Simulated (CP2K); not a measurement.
# Near-edge X-ray absorption of formaldehyde by TDDFT, part 3 of 3

Wanted: line positions and strengths at the C K and O K edges of formaldehyde.

CP2K 2026.2; core excitations of formaldehyde by linear-response TDDFT with core-valence separation.

So far. Step 8 (Another functional, O K edge): Against PBEh(45%) in aug-cc-pVTZ, the leading line moves by -17.09 eV, to 508.67 eV; the strength of O2's goes from 0.0503 to 0.0322. The next line of O2 over the strength cut lies 5.62 eV higher, against 8.40. Step 9 (Another functional, C K edge): Against PBEh(45%) in aug-cc-pVTZ, the leading line moves by +3.62 eV, to 284.54 eV; the strength of C1's goes from 0.0686 to 0.0790. The next line of C1 over the strength cut lies 6.18 eV higher, against 5.16.

**10. Another functional, O K edge**

Level of this step: core excitations by linear-response TDDFT with core-valence separation, all-electron GAPW, BHandHLYP (CP2K).

Changed: functional from PBEh(45%) to BHandHLYP. The orbitals of the earlier run with this functional and basis are copied in, so most of the SCF is skipped.

run.inp

```
&GLOBAL
  PROJECT mol
  RUN_TYPE ENERGY
  PRINT_LEVEL LOW
  PREFERRED_DIAG_LIBRARY SCALAPACK
&END GLOBAL
&FORCE_EVAL
  &DFT
    BASIS_SET_FILE_NAME EMSL_BASIS_SETS
    POTENTIAL_FILE_NAME POTENTIAL
    AUTO_BASIS RI_XAS MEDIUM
    CHARGE 0
    &MGRID
      CUTOFF 300
      REL_CUTOFF 50
      NGRIDS 5
    &END MGRID
    &QS
      METHOD GAPW
    &END QS
    &POISSON
      PERIODIC NONE
      PSOLVER WAVELET
    &END POISSON
    &SCF
      SCF_GUESS RESTART
      EPS_SCF 1.0E-07
      MAX_SCF 60
    &END SCF
    &XC
      &XC_FUNCTIONAL
        &HYB_GGA_XC_BHANDHLYP
        &END HYB_GGA_XC_BHANDHLYP
      &END XC_FUNCTIONAL
      &HF
        FRACTION 0.5
        &MEMORY
          MAX_MEMORY 3000
        &END MEMORY
      &END HF
    &END XC
    &XAS_TDP
      &DONOR_STATES
        DEFINE_EXCITED BY_INDEX
        ATOM_LIST 2
        STATE_TYPES 1s
        N_SEARCH 2
        LOCALIZE
      &END DONOR_STATES
      TAMM_DANCOFF T
      N_EXCITED 30
      GRID O 150 200
      &KERNEL
        RI_REGION 3
        &XC_FUNCTIONAL
          &HYB_GGA_XC_BHANDHLYP
          &END HYB_GGA_XC_BHANDHLYP
        &END XC_FUNCTIONAL
        &EXACT_EXCHANGE
          FRACTION 0.5
        &END EXACT_EXCHANGE
      &END KERNEL
    &END XAS_TDP
    &LOCALIZE
    &END LOCALIZE
  &END DFT
  &SUBSYS
    &CELL
      ABC 10 10 10
      PERIODIC NONE
    &END CELL
    &TOPOLOGY
      &CENTER_COORDINATES
      &END CENTER_COORDINATES
    &END TOPOLOGY
    &COORD
      C    -0.009889    0.002090   -0.000413
      O     1.182483   -0.236907   -0.001119
      H    -0.772634   -0.812124   -0.000161
      H    -0.399960    1.046941    0.001693
    &END COORD
    &KIND C
      BASIS_SET aug-cc-pVTZ
      POTENTIAL ALL
    &END KIND
    &KIND O
      BASIS_SET aug-cc-pVTZ
      POTENTIAL ALL
    &END KIND
    &KIND H
      BASIS_SET aug-cc-pVTZ
      POTENTIAL ALL
    &END KIND
  &END SUBSYS
&END FORCE_EVAL
```

Command:

```
$ OMP_NUM_THREADS=2 cp2k.psmp -i run.inp -o run.out
```

Numbers of over 12 decimals in the logs are rounded to 6 here.

What it wrote:

```text
 [... SCF ...]
 Total energy:                                              -114.482578
 [...]
  # Start of calculations for donor state of type 1s for atom   2 of kind O
    The following localized MO(s) have been associated with the donor state(s)
    based on the overlap with the components of a minimal STO basis:
                                             Spin   MO index     overlap(sum)
                                                1          1          0.99973
    The next best overlap for spin 1 is 0.00000 for MO with index    1
    Mulliken population analysis retricted to the associated MO(s) yields:
                                                  Spin  MO index     charge
                                                     1         1      1.000
    Calculations done:
    First singlet XAS excitation energy (eV):                528.183464
  !===========================================================================!
  !     End of TDDFPT driven X-rays absorption spectroscopy calculations      !
  !===========================================================================!
 ENERGY| Total FORCE_EVAL ( QS ) energy [hartree]           -114.482578
```

Elapsed: 11 s, on 2 threads of Arm Neoverse V2, shared host; peak memory 1.2 GiB.

Against PBEh(45%) in aug-cc-pVTZ, the leading line moves by +2.42 eV, to 528.18 eV; the strength of O2's goes from 0.0503 to 0.0529. The next line of O2 over the strength cut lies 8.54 eV higher, against 8.40.

**11. Another basis, C K edge**

Changed: basis from aug-cc-pVTZ to aug-pc-1.

run.inp

```
&GLOBAL
  PROJECT mol
  RUN_TYPE ENERGY
  PRINT_LEVEL LOW
  PREFERRED_DIAG_LIBRARY SCALAPACK
&END GLOBAL
&FORCE_EVAL
  &DFT
    BASIS_SET_FILE_NAME EMSL_BASIS_SETS
    POTENTIAL_FILE_NAME POTENTIAL
    AUTO_BASIS RI_XAS MEDIUM
    CHARGE 0
    &MGRID
      CUTOFF 300
      REL_CUTOFF 50
      NGRIDS 5
    &END MGRID
    &QS
      METHOD GAPW
    &END QS
    &POISSON
      PERIODIC NONE
      PSOLVER WAVELET
    &END POISSON
    &SCF
      SCF_GUESS ATOMIC
      EPS_SCF 1.0E-07
      MAX_SCF 60
    &END SCF
    &XC
      &XC_FUNCTIONAL
        &HYB_GGA_XC_PBEH
          _BETA 0.45
        &END HYB_GGA_XC_PBEH
      &END XC_FUNCTIONAL
      &HF
        FRACTION 0.45
        &MEMORY
          MAX_MEMORY 3000
        &END MEMORY
      &END HF
    &END XC
    &XAS_TDP
      &DONOR_STATES
        DEFINE_EXCITED BY_INDEX
        ATOM_LIST 1
        STATE_TYPES 1s
        N_SEARCH 2
        LOCALIZE
      &END DONOR_STATES
      TAMM_DANCOFF T
      N_EXCITED 30
      GRID C 150 200
      &KERNEL
        RI_REGION 3
        &XC_FUNCTIONAL
          &HYB_GGA_XC_PBEH
            _BETA 0.45
          &END HYB_GGA_XC_PBEH
        &END XC_FUNCTIONAL
        &EXACT_EXCHANGE
          FRACTION 0.45
        &END EXACT_EXCHANGE
      &END KERNEL
    &END XAS_TDP
    &LOCALIZE
    &END LOCALIZE
  &END DFT
  &SUBSYS
    &CELL
      ABC 10 10 10
      PERIODIC NONE
    &END CELL
    &TOPOLOGY
      &CENTER_COORDINATES
      &END CENTER_COORDINATES
    &END TOPOLOGY
    &COORD
      C    -0.009889    0.002090   -0.000413
      O     1.182483   -0.236907   -0.001119
      H    -0.772634   -0.812124   -0.000161
      H    -0.399960    1.046941    0.001693
    &END COORD
    &KIND C
      BASIS_SET aug-pc-1
      POTENTIAL ALL
    &END KIND
    &KIND O
      BASIS_SET aug-pc-1
      POTENTIAL ALL
    &END KIND
    &KIND H
      BASIS_SET aug-pc-1
      POTENTIAL ALL
    &END KIND
  &END SUBSYS
&END FORCE_EVAL
```

What it wrote:

```text
 [... SCF ...]
 Total energy:                                              -114.357377
 [...]
  # Start of calculations for donor state of type 1s for atom   1 of kind C
    The following localized MO(s) have been associated with the donor state(s)
    based on the overlap with the components of a minimal STO basis:
                                             Spin   MO index     overlap(sum)
                                                1          2          0.99828
    The next best overlap for spin 1 is 0.00000 for MO with index    1
    Mulliken population analysis retricted to the associated MO(s) yields:
                                                  Spin  MO index     charge
                                                     1         2      0.999
    Calculations done:
    First singlet XAS excitation energy (eV):                281.031918
  !===========================================================================!
  !     End of TDDFPT driven X-rays absorption spectroscopy calculations      !
  !===========================================================================!
 ENERGY| Total FORCE_EVAL ( QS ) energy [hartree]           -114.357377
```

Elapsed: 15 s, on 2 threads; peak memory 0.92 GiB; 26 s of CPU time.

Against PBEh(45%) in aug-cc-pVTZ, the leading line moves by +0.11 eV, to 281.03 eV.

| atom | energy (eV) | states | strength, one atom |
| --- | --- | --- | --- |
| C1 (bonded to O and 2 H) | 281.03 | 1 | 0.0705 |
|  | 286.18 | 1 | 0.0093 |
|  | 287.04 | 1 | 0.0276 |
|  | 287.87 | 1 | 0.0080 |

**12. The C K edge level by level**

| level | exact exchange (%) | C1 (eV) |
| --- | --- | --- |
| PBEh(45%) | 45 | 280.92 |
| BHandHLYP | 50 | 282.86 |
| PBEh(60%) | 60 | 284.54 |
| PBEh(45%) + GW2X | 45 | 286.97 |

Leading lines.

**13. The O K edge level by level**

| level | exact exchange (%) | O2 (eV) |
| --- | --- | --- |
| PBE | 0 | 508.67 |
| PBEh(45%) | 45 | 525.76 |
| BHandHLYP | 50 | 528.18 |
| PBEh(45%) + GW2X | 45 | 529.22 |

Leading lines.

**14. Summary of results**

| Quantity | Value |
| --- | --- |
| C 1s ionisation energy, PBEh(45%) + GW2X | C1 294.66 eV |
| O 1s ionisation energy, PBEh(45%) + GW2X | O2 536.75 eV |
| C K edge, leading lines, PBEh(45%) + GW2X | C1 286.97 eV |
| O K edge, leading lines, PBEh(45%) + GW2X | O2 529.22 eV |

**Reading.** At the C K edge the leading line of C1 moves from 280.9 eV (PBEh(45%)) to 284.5 eV (PBEh(60%)); with GW2X it lies at 287.0 eV (PBEh(45%)). At the O K edge the leading line of O2 moves from 508.7 eV (PBE) to 528.2 eV (BHandHLYP); with GW2X it lies at 529.2 eV (PBEh(45%)). Lines are vertical, at one geometry, with no vibrational structure. GW2X ionisation energies and lines can be off by 1 to 2 eV either way, and a good line position may hide errors that cancel. These values hold no scalar relativity, about 0.1 eV for C 1s. Rydberg lines, and the discretised continuum above threshold, depend on the basis and the box.

[Banner, clock and machine lines of the logs are left out without a mark of their own.]

[Logs are printed without paths, hosts, clocks, repeated set-up lines and the standing remarks that a program may print on its own settings, such as how far it seeks lower states.]

[Hosts, paths, dates, database ids (printed as entryN), source tags and the programs' standing remarks are cut or masked in the printed files.]
